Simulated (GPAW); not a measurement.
# Y2NOS MXene monolayer in an electric field, part 3 of 3

Aim: the dipole that a field along the normal induces in Y2NOS MXene monolayer.

GPAW 26.7.0; GPAW, PAW setups; layer in a repeated cell with vacuum, relaxation of atoms and in-plane cell (the session's first sound run).

So far, upper work function (eV): step 3 (the slab's potential) 6.04.

### Step 7. Field on

The input, run.py:

```python
import json
import numpy as np
from ase import Atoms
from gpaw import GPAW, PW
from gpaw.external import ConstantElectricField

slab = Atoms(
    ['S', 'Y', 'N', 'Y', 'O'],
    positions=[
        [0.00000, 2.01518, 9.00000],
        [1.74519, 1.00759, 10.98418],
        [0.00000, 0.00000, 12.13010],
        [0.00000, 2.01518, 13.86663],
        [1.74519, 1.00759, 14.60400]],
    cell=[[3.49039, 0.0, 0.0], [-1.74519, 3.02277, 0.0], [0.0, 0.0, 23.604]],
    pbc=[True, True, False])

slab.calc = GPAW(mode=PW(500), xc='PBE', kpts={'size': (9, 9, 1), 'gamma': True},
                 occupations={'name': 'fermi-dirac', 'width': 0.05}, nbands='160%',
                 convergence={'density': 1e-05}, maxiter=200,
                 poissonsolver={'dipolelayer': 'xy'},
                 external=ConstantElectricField(0.05, [0, 0, 1]),
                 symmetry={'tolerance': 1e-3}, txt='slab.txt')
result = {}
energy = slab.get_potential_energy()
fermi = slab.calc.get_fermi_level()
v = slab.calc.get_electrostatic_potential().mean((0, 1)) - fermi
n = slab.calc.get_pseudo_density().mean((0, 1))
L = slab.cell[2, 2]
z = np.arange(len(v)) * L / len(v)
low, high = slab.positions[:, 2].min(), slab.positions[:, 2].max()
below, above = np.interp([low - 6.8, high + 6.8], z, v)
slopes = [np.interp(x, z, np.gradient(v, z)) for x in (low - 6.8, high + 6.8)]
eps = np.array([[slab.calc.get_eigenvalues(k, s) for k in range(len(slab.calc.get_ibz_k_points()))]
                for s in range(slab.calc.get_number_of_spins())]) - fermi
top, bottom = eps[eps < 0].max(), eps[eps > 0].min()
dipole = slab.get_dipole_moment()[2]
print(f'energy {energy:.4f} eV, Fermi level {fermi:.4f} eV, dipole {dipole:.5f} e A')
print(f'potential 6.8 A off the faces, from the Fermi level: lower {below:.4f} eV, upper {above:.4f} eV')
print(f'slope of the potential there: lower {slopes[0]:.5f}, upper {slopes[1]:.5f} eV/A')
print(f'nearest levels on the mesh: {top:.4f} and {bottom:.4f} eV')
print('magnetic moment', round(slab.get_magnetic_moment(), 3))
result.update(energy=energy, fermi=fermi, dipole=dipole, below=below, above=above, slopes=slopes, edges=[top, bottom],
              z=z.tolist(), v=v.tolist(), n=n.tolist(), positions=slab.positions.tolist(),
              forces=slab.get_forces(apply_constraint=False).tolist(), moments=slab.get_magnetic_moments().tolist())
json.dump(result, open('result.json', 'w'))
```

Run with:

```console
$ OMP_NUM_THREADS=1 OPENBLAS_NUM_THREADS=1 python run.py
```

Elapsed: 3.5 min, on 1 thread of Arm Neoverse V1, shared host; peak memory 0.46 GiB.

Electrostatic potential energy of an electron (without an applied field's), less the Fermi level, planar mean against z:

z (Å), electrostatic potential energy of an electron (without an applied field's), less the Fermi level, planar mean (eV) and a bar from the least value:
```
      0.0        6.7 #############################
      0.5        7.4 ##############################
      1.0        7.4 ##############################
      1.5        7.4 ##############################
      2.0        7.4 ##############################
      2.5        7.4 ##############################
      3.0        7.4 ##############################
      3.5        7.4 ##############################
      4.0        7.4 ##############################
      4.5        7.4 ##############################
      5.0        7.4 ##############################
      5.5        7.4 ##############################
      6.0        7.4 ##############################
      6.5        7.4 ##############################
      7.0        7.3 ##############################
      7.5        7.0 ##############################
      8.0        5.5 ############################
      8.5       -1.1 ####################
      9.0      -13.2 #####
      9.5       -3.1 #################
     10.0       -0.5 ####################
     10.5       -8.6 ##########
     11.0      -17.0 
     11.5       -8.4 ###########
     12.0       -7.7 ###########
     12.5       -1.4 ###################
     13.0       -1.2 ###################
     13.5      -11.3 #######
     14.0      -16.8 
     14.5      -12.7 #####
     15.0       -0.6 ####################
     15.5        4.7 ###########################
     16.0        5.6 ############################
     16.5        5.8 ############################
     17.0        5.9 ############################
     17.5        5.9 ############################
     18.0        5.9 ############################
     18.5        5.9 ############################
     19.0        5.9 ############################
     19.5        5.9 ############################
     20.0        5.9 ############################
     20.5        5.9 ############################
     21.0        5.9 ############################
     21.5        5.9 ############################
     22.0        5.9 ############################
     22.5        5.9 ############################
     23.0        5.9 ############################
     23.5        6.4 #############################
```

### Step 8. Field on

run.py, as its differences from that of step 7:

```diff
@@ -21,3 +21,3 @@
                  poissonsolver={'dipolelayer': 'xy'},
-                 external=ConstantElectricField(0.05, [0, 0, 1]),
+                 external=ConstantElectricField(0.1, [0, 0, 1]),
                  symmetry={'tolerance': 1e-3}, txt='slab.txt')
```

It took 3.1 min on 1 thread; peak memory 0.46 GiB.

The dipole is now 0.109 e Å, against 0.070 in the run without a field.

### Step 9. Field on

run.py, as its differences from that of step 8:

```diff
@@ -21,3 +21,3 @@
                  poissonsolver={'dipolelayer': 'xy'},
-                 external=ConstantElectricField(0.1, [0, 0, 1]),
+                 external=ConstantElectricField(0.2, [0, 0, 1]),
                  symmetry={'tolerance': 1e-3}, txt='slab.txt')
```

Run time: 3.1 min. Hardware: 1 thread; peak memory 0.46 GiB.

The electrostatic potential energy of an electron (without an applied field's), less the Fermi level, planar mean by z:

z (Å), electrostatic potential energy of an electron (without an applied field's), less the Fermi level, planar mean (eV) and a bar from the least value:
```
      0.0        6.7 ############################
      0.5        8.0 ##############################
      1.0        8.0 ##############################
      1.5        8.0 ##############################
      2.0        8.0 ##############################
      2.5        8.0 ##############################
      3.0        8.0 ##############################
      3.5        8.0 ##############################
      4.0        8.0 ##############################
      4.5        8.0 ##############################
      5.0        8.0 ##############################
      5.5        8.0 ##############################
      6.0        8.0 ##############################
      6.5        8.0 ##############################
      7.0        7.9 ##############################
      7.5        7.6 ##############################
      8.0        6.1 ############################
      8.5       -0.6 ####################
      9.0      -12.8 #####
      9.5       -2.7 #################
     10.0       -0.2 ####################
     10.5       -8.4 ##########
     11.0      -16.9 
     11.5       -8.3 ###########
     12.0       -7.7 ###########
     12.5       -1.5 ###################
     13.0       -1.4 ###################
     13.5      -11.5 #######
     14.0      -17.1 
     14.5      -13.0 #####
     15.0       -1.0 ###################
     15.5        4.2 ##########################
     16.0        5.2 ###########################
     16.5        5.4 ###########################
     17.0        5.4 ###########################
     17.5        5.4 ###########################
     18.0        5.4 ###########################
     18.5        5.4 ###########################
     19.0        5.4 ###########################
     19.5        5.4 ###########################
     20.0        5.4 ###########################
     20.5        5.4 ###########################
     21.0        5.4 ###########################
     21.5        5.4 ###########################
     22.0        5.4 ###########################
     22.5        5.4 ###########################
     23.0        5.4 ###########################
     23.5        6.3 ############################
```

The dipole is now 0.149 e Å, against 0.070 in the run without a field.

### Step 10. Field on

run.py, as its differences from that of step 9:

```diff
@@ -21,3 +21,3 @@
                  poissonsolver={'dipolelayer': 'xy'},
-                 external=ConstantElectricField(0.2, [0, 0, 1]),
+                 external=ConstantElectricField(0.3, [0, 0, 1]),
                  symmetry={'tolerance': 1e-3}, txt='slab.txt')
```

The job ended after 3.1 min (1 thread; peak memory 0.46 GiB).

Table of electrostatic potential energy of an electron (without an applied field's), less the Fermi level, planar mean by z:

```
z (Å)  electrostatic potential energy of an electron (without an applied field's), less the Fermi level, planar mean (eV)
  0.0                                                                                                                6.75
  0.5                                                                                                                8.37
  1.0                                                                                                                8.37
  1.5                                                                                                                8.37
  2.0                                                                                                                8.37
  2.5                                                                                                                8.37
  3.0                                                                                                                8.37
  3.5                                                                                                                8.37
  4.0                                                                                                                8.37
  4.5                                                                                                                8.37
  5.0                                                                                                                8.37
  5.5                                                                                                                8.36
  6.0                                                                                                                8.36
  6.5                                                                                                                8.35
  7.0                                                                                                                8.28
  7.5                                                                                                                7.95
  8.0                                                                                                                6.41
  8.5                                                                                                              -0.260
  9.0                                                                                                               -12.5
  9.5                                                                                                               -2.48
 10.0                                                                                                             -0.0524
 10.5                                                                                                               -8.28
 11.0                                                                                                               -16.8
 11.5                                                                                                               -8.25
 12.0                                                                                                               -7.70
 12.5                                                                                                               -1.54
 13.0                                                                                                               -1.47
 13.5                                                                                                               -11.6
 14.0                                                                                                               -17.3
 14.5                                                                                                               -13.2
 15.0                                                                                                               -1.27
 15.5                                                                                                                3.96
 16.0                                                                                                                4.90
 16.5                                                                                                                5.09
 17.0                                                                                                                5.12
 17.5                                                                                                                5.13
 18.0                                                                                                                5.13
 18.5                                                                                                                5.13
 19.0                                                                                                                5.13
 19.5                                                                                                                5.13
 20.0                                                                                                                5.13
 20.5                                                                                                                5.13
 21.0                                                                                                                5.13
 21.5                                                                                                                5.13
 22.0                                                                                                                5.13
 22.5                                                                                                                5.13
 23.0                                                                                                                5.13
 23.5                                                                                                                6.26
```

The dipole is now 0.189 e Å, against 0.070 in the run without a field.

### Step 11. The series

The members are put on one axis.

This step: induced dipole against applied field (GPAW 26.7.0).

Table of dipole along the normal by field:

```
field (V/Å)  dipole along the normal (e·Å)
     -0.200                       -0.00906
     -0.100                         0.0304
     -0.050                         0.0501
      0.000                         0.0696
      0.050                         0.0896
      0.100                          0.109
      0.200                          0.149
      0.300                          0.189
```

### Step 12. A changed run

One more run, with changed settings.

This step: GPAW, PAW setups; slab in vacuum (GPAW 26.7.0).

run.py, as its differences from that of step 10:

```diff
@@ -4,3 +4,2 @@
 from gpaw import GPAW, PW
-from gpaw.external import ConstantElectricField
 
@@ -17,7 +16,6 @@
 
-slab.calc = GPAW(mode=PW(500), xc='PBE', kpts={'size': (9, 9, 1), 'gamma': True},
+slab.calc = GPAW(mode=PW(140), xc='PBE', kpts={'size': (9, 9, 1), 'gamma': True},
                  occupations={'name': 'fermi-dirac', 'width': 0.05}, nbands='160%',
-                 convergence={'density': 1e-05}, maxiter=200,
+                 convergence={'density': 1e-05}, maxiter=50,
                  poissonsolver={'dipolelayer': 'xy'},
-                 external=ConstantElectricField(0.3, [0, 0, 1]),
                  symmetry={'tolerance': 1e-3}, txt='slab.txt')
```

Elapsed: 18 s, on 1 thread; peak memory 0.15 GiB.

The run finished. A setting was moved off its sound value on purpose, so it serves as a test and not as the result.

The fault put into the input: a cutoff far too low (ecut = 140).

Side by side:

```
                     quantity  this run  sound run  difference
dipole along the normal (e·Å)  0.079549   0.069627     0.00992
```

One result that differs is the dipole along the normal, 0.0795 e·Å against 0.0696 e·Å.

### Step 13. Results

| Item | Value |
| --- | --- |
| work function, upper and lower face | 6.037 and 7.235 eV |
| dipole along the normal | 0.0696 e Å |
| induced dipole per field | 0.395 e Å per V/Å |
| out-of-plane polarisability per area, α/(ε0 A) | 6.78 Å |

The field induces 0.395 e Å per V/Å, a polarisable thickness α/(ε0 A) of 6.78 Å beside 5.60 Å between the outermost nuclei. A perfect conductor would give the distance between its two image planes; a dielectric of thickness t gives t(1 - 1/ε). The two faces differ by 1.2 eV, the step that the slab's dipole makes (e p/(ε0 A) gives 1.2 eV), so the dipole layer is needed. The induced dipole is linear in the field over this range. The relaxation of atoms and cell ran in a fully periodic cell without the dipole layer, so the atoms of this polar layer felt a small spurious field. The cell holds an odd number of electrons, so without spin polarisation it must come out metallic and without a moment, whatever its true state. The layer's cell and atoms come from the relaxation; spin-orbit coupling and temperature are left out.

[Logs are printed without paths, hosts, clocks, repeated set-up lines and the standing remarks that a program may print on its own settings, such as how far it seeks lower states.]

[Hosts, paths, dates, database ids (printed as entryN), source tags and the programs' standing remarks are cut or masked in the printed files.]
